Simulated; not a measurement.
# Simulated STM of V(110)-(2x2)-As, longbridge site, part 4 of 4

Aim: Tersoff-Hamann images and vacuum spectra of V(110)-(2x2)-As, longbridge site.

Plane-wave DFT, r2SCAN, built-in PAW (the session's first sound run).

So far, work function, upper face (eV): step 2 (relaxing the slab, r2SCAN) 5.30; step 3 (images and spectra, r2SCAN) 5.30; step 4 (another functional: hamiltonian.xc = "lda") 5.38; step 5 (another functional: hamiltonian.xc = "rpbe") 5.05.

## 7. A changed input: crystal.symmetry = {"detect": false}

Level of this step: plane-wave DFT, r2SCAN, built-in PAW; Tersoff-Hamann images.

Another changed input: it repeats the earlier run that gave the images with crystal.symmetry to detect: false; its output block differs too.

input.yaml reads:

```yaml
crystal:
  lattice:
    - [5.2307934389, 0.0, 0.0]
    - [1.743597813, 4.9316393488, 0.0]
    - [0.0, 0.0, 25.7332385286]
  atoms:
    - { symbol: V, position: [0.0, 0.0, 0.3303120977] }
    - { symbol: V, position: [0.0, 0.5, 0.3303120977] }
    - { symbol: V, position: [0.5, 0.0, 0.3303120977] }
    - { symbol: V, position: [0.5, 0.5, 0.3303120977] }
    - { symbol: V, position: [0.25, 0.25, 0.4132966967] }
    - { symbol: V, position: [0.25, 0.75, 0.4132966967] }
    - { symbol: V, position: [0.75, 0.25, 0.4132966967] }
    - { symbol: V, position: [0.75, 0.75, 0.4132966967] }
    - { symbol: V, position: [0.0, 0.0, 0.4929543745] }
    - { symbol: V, position: [0.0, 0.5, 0.4937758185] }
    - { symbol: V, position: [0.5, 0.0, 0.4937758185] }
    - { symbol: V, position: [0.5, 0.5, 0.4919024081] }
    - { symbol: V, position: [0.2406507195, 0.2406507195, 0.5734283765] }
    - { symbol: V, position: [0.2630436731, 0.7369563269, 0.5689304957] }
    - { symbol: V, position: [0.7369563269, 0.2630436731, 0.5689304957] }
    - { symbol: V, position: [0.7593492805, 0.7593492805, 0.5734283765] }
    - { symbol: As, position: [0.0, 0.0, 0.6396416885] }
  symmetry: { detect: false }
kpoints:
  mp_grid: { grid: [12, 12, 1] }
hamiltonian:
  xc: r2scan
scf:
  occupations: { method: fermi_dirac, width: 0.05 }
  convergence: { dr2_threshold: 1.0e-09 }
  n_extra_bands: 33
efield:
  axis: 3
  dipole_correction: true
  ramp_position: 0.97
  ramp_width: 0.06
output:
  band_densities: [{ e_range: [-0.7, 0] }, { e_range: [0, 0.7] }]
  write_potential: true
  write_density: true
  volumetric_format: npy
```

On the command line:

```sh
dft run input.yaml --threads 4 --pin off --max-ram 12288MiB --backend cpu --events-out ev --progress --plain --runs-dir out
```

Numbers of over 12 decimals in the logs are rounded to 6 here.

The program printed:

```text
[...]
Crystal: 17 atoms, lattice volume = 663.825 Å³
Basis set: ecut = 500 eV, 16809 PW (Γ), exchange–correlation on 160×160×768 points (64 copies of the dense FFT grid, shifted against one another)
Bands: 145, of which v1, the nominal top of the filled ones, is band 112 counted from 1 (111 counted from 0)
Symmetry: 1 space group operations
k-points: 74 of 144 (time reversal used)
[...]
SCF iter   1: F=—  HF=-51530.947497 eV  |F-HF|=—  |Δ(HF+E_count)|=         —  Δρ=1.34e-2  dr2=3.48e0  dr2_τ=3.34e-1  ethr=1.77e-3  p=-0.049 e·Å  D=-1.34e-2 V/Å  ΔV_dip=0.34 eV  dr2_dipole=2.28e-2  V_vac-E_F(+/−)=5.12/4.78 eV  ⟨swp⟩=8.9  Hψ=46390  notcnv=0  defer=331
[...]
SCF iter  12: F=-51531.212285 eV  HF=-51531.212285 eV  |F-HF|=1.65e-9  |Δ(HF+E_count)|=   3.99e-9  Δρ=2.74e-7  dr2=6.84e-10  dr2_τ=2.99e-11  ethr=1.00e-12  p=-0.048 e·Å  D=-1.31e-2 V/Å  ΔV_dip=0.34 eV  dr2_dipole=5.41e-11  V_vac-E_F(+/−)=5.30/4.96 eV  ⟨swp⟩=13.4  Hψ=42231  notcnv=0
SCF 1 converged in 12 iterations: F = -51531.212285 eV  dr2 = 6.84e-10
[...]
SCF converged after 12 iterations
Free energy (F): -51531.212285 eV
[...]
Internal energy: -51531.007621 eV  (E = F + TS)
E sigma→0 (E₀):  -51531.109953 eV
Entropy (-TS):   -0.204664 eV (-12.039 meV/atom)
Fermi energy:    2.493010 eV
Dipole field:    D = -0.013104 V/Å  (p = -0.048071 e·Å, saw-weighted, corrected)
Work function:   Φ+ = 5.3018 eV   Φ− = 4.9646 eV
[...]
--- Band table (eV; the first three rows and the last of 74) ---
  k-point 0: bands = [... 108 lower, 2.7214, 2.8230, 2.8465, 2.8675, 2.9727, 2.9984, 3.1457, 3.5334, ... 29 higher]
  k-point 1: bands = [... 108 lower, 2.6506, 2.7412, 2.8033, 2.8651, 2.9445, 3.0284, 3.1247, 3.4083, ... 29 higher]
  k-point 2: bands = [... 108 lower, 2.5138, 2.5595, 2.6719, 2.8022, 2.8429, 3.0107, 3.1154, 3.2017, ... 29 higher]
  k-point 73: bands = [... 108 lower, 2.4338, 2.5868, 2.6626, 2.7482, 2.8055, 2.8076, 2.8347, 2.8937, ... 29 higher]
--- Band densities, each state counted as filled ---
  window                                       electrons  max residual (eV)  cut levels
  e_range: [-0.7, 0]                           21.833333             3.9e-6           0
  e_range: [0, 0.7]                            12.944444             4.3e-4           0
```

Wall time 6.2 min (4 threads of Intel Xeon Platinum 8488C (Sapphire Rapids), shared host); peak memory 10 GiB; 24 min of CPU time.

This step gave:

| Item | Value |
| --- | --- |
| energy at zero smearing | -51531.1100 eV |
| work function, upper face | 5.302 eV |
| work function, lower face | 4.965 eV |
| dipole along the normal | -0.04807 e·Å |
| decay constant at -0.7 V | 1.337 Å⁻¹ |
| decay constant at +0.7 V | 1.269 Å⁻¹ |
| step between the vacuum levels | 0.3372 eV |

Tip height over the top atom over a1 and a2. Constant current at the density 2.917e-05 e/Å^3, sample bias -0.7 V.

Values in Å, 12 rows by 16 columns, each cell a mean:
```
3.41 3.40 3.36 3.29 3.17 3.03 2.87 2.70 2.59 2.63 2.77 2.94 3.12 3.24 3.33 3.39
3.34 3.34 3.32 3.26 3.15 3.02 2.87 2.70 2.56 2.55 2.65 2.81 2.99 3.12 3.23 3.30
3.21 3.23 3.21 3.17 3.07 2.96 2.82 2.67 2.52 2.48 2.52 2.64 2.82 2.95 3.07 3.15
3.00 3.03 3.03 3.00 2.92 2.82 2.71 2.58 2.47 2.42 2.42 2.48 2.60 2.72 2.83 2.93
2.78 2.81 2.82 2.80 2.74 2.66 2.58 2.49 2.42 2.39 2.39 2.42 2.48 2.56 2.64 2.71
2.61 2.62 2.62 2.60 2.56 2.51 2.46 2.42 2.40 2.40 2.43 2.46 2.50 2.54 2.57 2.59
2.68 2.63 2.57 2.51 2.45 2.42 2.39 2.39 2.42 2.47 2.54 2.61 2.68 2.72 2.73 2.72
2.90 2.83 2.74 2.63 2.51 2.44 2.40 2.41 2.47 2.57 2.68 2.78 2.88 2.93 2.95 2.95
3.11 3.05 2.95 2.83 2.67 2.54 2.46 2.45 2.53 2.66 2.80 2.93 3.04 3.11 3.14 3.15
3.29 3.24 3.16 3.05 2.88 2.72 2.58 2.52 2.58 2.72 2.88 3.03 3.16 3.24 3.29 3.31
3.39 3.35 3.28 3.18 3.03 2.87 2.70 2.59 2.60 2.73 2.90 3.06 3.21 3.30 3.36 3.39
3.43 3.41 3.35 3.27 3.13 2.97 2.80 2.65 2.60 2.70 2.87 3.04 3.20 3.30 3.38 3.42
```
Columns: a1 from 0 to 0.95; rows upwards: a2 from 0 to 0.95.

Tip height over the top atom over a1 and a2. Constant current at the density 2.568e-05 e/Å^3, sample bias +0.7 V.

Values in Å, 12 rows by 16 columns, each cell a mean:
```
3.43 3.42 3.37 3.30 3.17 3.02 2.85 2.69 2.59 2.63 2.77 2.94 3.12 3.24 3.34 3.40
3.35 3.35 3.32 3.26 3.15 3.01 2.85 2.68 2.56 2.57 2.66 2.80 2.99 3.12 3.23 3.30
3.21 3.23 3.21 3.17 3.06 2.94 2.79 2.64 2.52 2.50 2.55 2.65 2.81 2.95 3.07 3.15
2.99 3.02 3.02 2.98 2.90 2.80 2.67 2.56 2.47 2.44 2.46 2.51 2.61 2.72 2.83 2.92
2.77 2.80 2.80 2.77 2.71 2.63 2.55 2.48 2.42 2.41 2.43 2.45 2.51 2.57 2.64 2.71
2.62 2.62 2.61 2.59 2.54 2.50 2.45 2.42 2.40 2.41 2.43 2.47 2.51 2.54 2.57 2.60
2.68 2.63 2.58 2.53 2.48 2.44 2.42 2.41 2.42 2.46 2.52 2.59 2.66 2.70 2.72 2.71
2.89 2.82 2.74 2.64 2.54 2.48 2.44 2.43 2.46 2.54 2.64 2.75 2.86 2.91 2.94 2.94
3.11 3.04 2.95 2.83 2.68 2.57 2.49 2.47 2.52 2.63 2.77 2.91 3.03 3.10 3.14 3.15
3.30 3.24 3.16 3.04 2.88 2.72 2.60 2.53 2.57 2.70 2.86 3.02 3.16 3.24 3.30 3.32
3.40 3.36 3.29 3.19 3.03 2.86 2.70 2.59 2.60 2.72 2.88 3.05 3.21 3.30 3.37 3.40
3.44 3.42 3.36 3.27 3.13 2.97 2.80 2.65 2.61 2.70 2.86 3.03 3.20 3.31 3.39 3.43
```
Columns: a1 from 0 to 0.95; rows upwards: a2 from 0 to 0.95.

| quantity | this run | earlier run | difference |
| --- | --- | --- | --- |
| work function, upper face (eV) | 5.302 | 5.302 | 2.1e-6 |
| work function, lower face (eV) | 4.965 | 4.965 | -1.1e-6 |
| dipole along the normal (e·Å) | -0.04807 | -0.04807 | -4.5e-7 |
| decay constant at -0.7 V (Å⁻¹) | 1.337 | 1.337 | 1.6e-7 |
| corrugation at -0.7 V, setpoint from 3 Å (Å) | 1.055 | 1.055 | -2.3e-8 |
| decay constant at +0.7 V (Å⁻¹) | 1.269 | 1.269 | 1.4e-5 |
| corrugation at +0.7 V, setpoint from 3 Å (Å) | 1.048 | 1.048 | 1.1e-5 |

Nothing in the table moves by 0.01 in its unit (for the dipole 0.5 % and 5e-5 e·Å).

## 8. Summary of results

| Property | Result |
| --- | --- |
| work function | 5.30 eV |
| filled states, sample bias -0.2 V, setpoint the mean density at 3 Å | corrugation 1.1 Å, highest over As |
| filled states, sample bias -0.2 V, setpoint the mean density at 5 Å | corrugation 0.62 Å, highest over As |
| filled states, sample bias -0.7 V, setpoint the mean density at 3 Å | corrugation 1.1 Å, highest over As |
| filled states, sample bias -0.7 V, setpoint the mean density at 5 Å | corrugation 0.59 Å, highest over As |
| filled states, sample bias -1.5 V, setpoint the mean density at 3 Å | corrugation 1.1 Å, highest over As |
| filled states, sample bias -1.5 V, setpoint the mean density at 5 Å | corrugation 0.59 Å, highest over As |
| empty states, sample bias +0.2 V, setpoint the mean density at 3 Å | corrugation 1.3 Å, highest over As |
| empty states, sample bias +0.2 V, setpoint the mean density at 5 Å | corrugation 0.60 Å, highest over As |
| empty states, sample bias +0.7 V, setpoint the mean density at 3 Å | corrugation 1.0 Å, highest over As |
| empty states, sample bias +0.7 V, setpoint the mean density at 5 Å | corrugation 0.52 Å, highest over As |
| empty states, sample bias +1.5 V, setpoint the mean density at 3 Å | corrugation 1.2 Å, highest over As |
| empty states, sample bias +1.5 V, setpoint the mean density at 5 Å | corrugation 0.66 Å, highest over As |

What this shows: The bright spots lie over As in the filled states and over As in the empty states, with corrugations from 0.52 to 1.3 Å. Between 3 and 5 Å the density falls as exp(−2κz) with κ from 1.23 to 1.37 Å⁻¹, so the current drops by a factor of 12 to 16 per ångström. The Tersoff-Hamann model takes an s-wave tip and leaves out forces between tip and sample. The in-plane cell was held at the value typed in, not relaxed. The main runs have no spin polarisation; a magnetic state could lie lower and would change these results. Spin-orbit coupling is left out.

[Logs are printed without paths, hosts, clocks, repeated set-up lines and the standing remarks that a program may print on its own settings, such as how far it seeks lower states.]

[Hosts, paths, dates, database ids (printed as entryN), source tags and the programs' standing remarks are cut or masked in the printed files.]
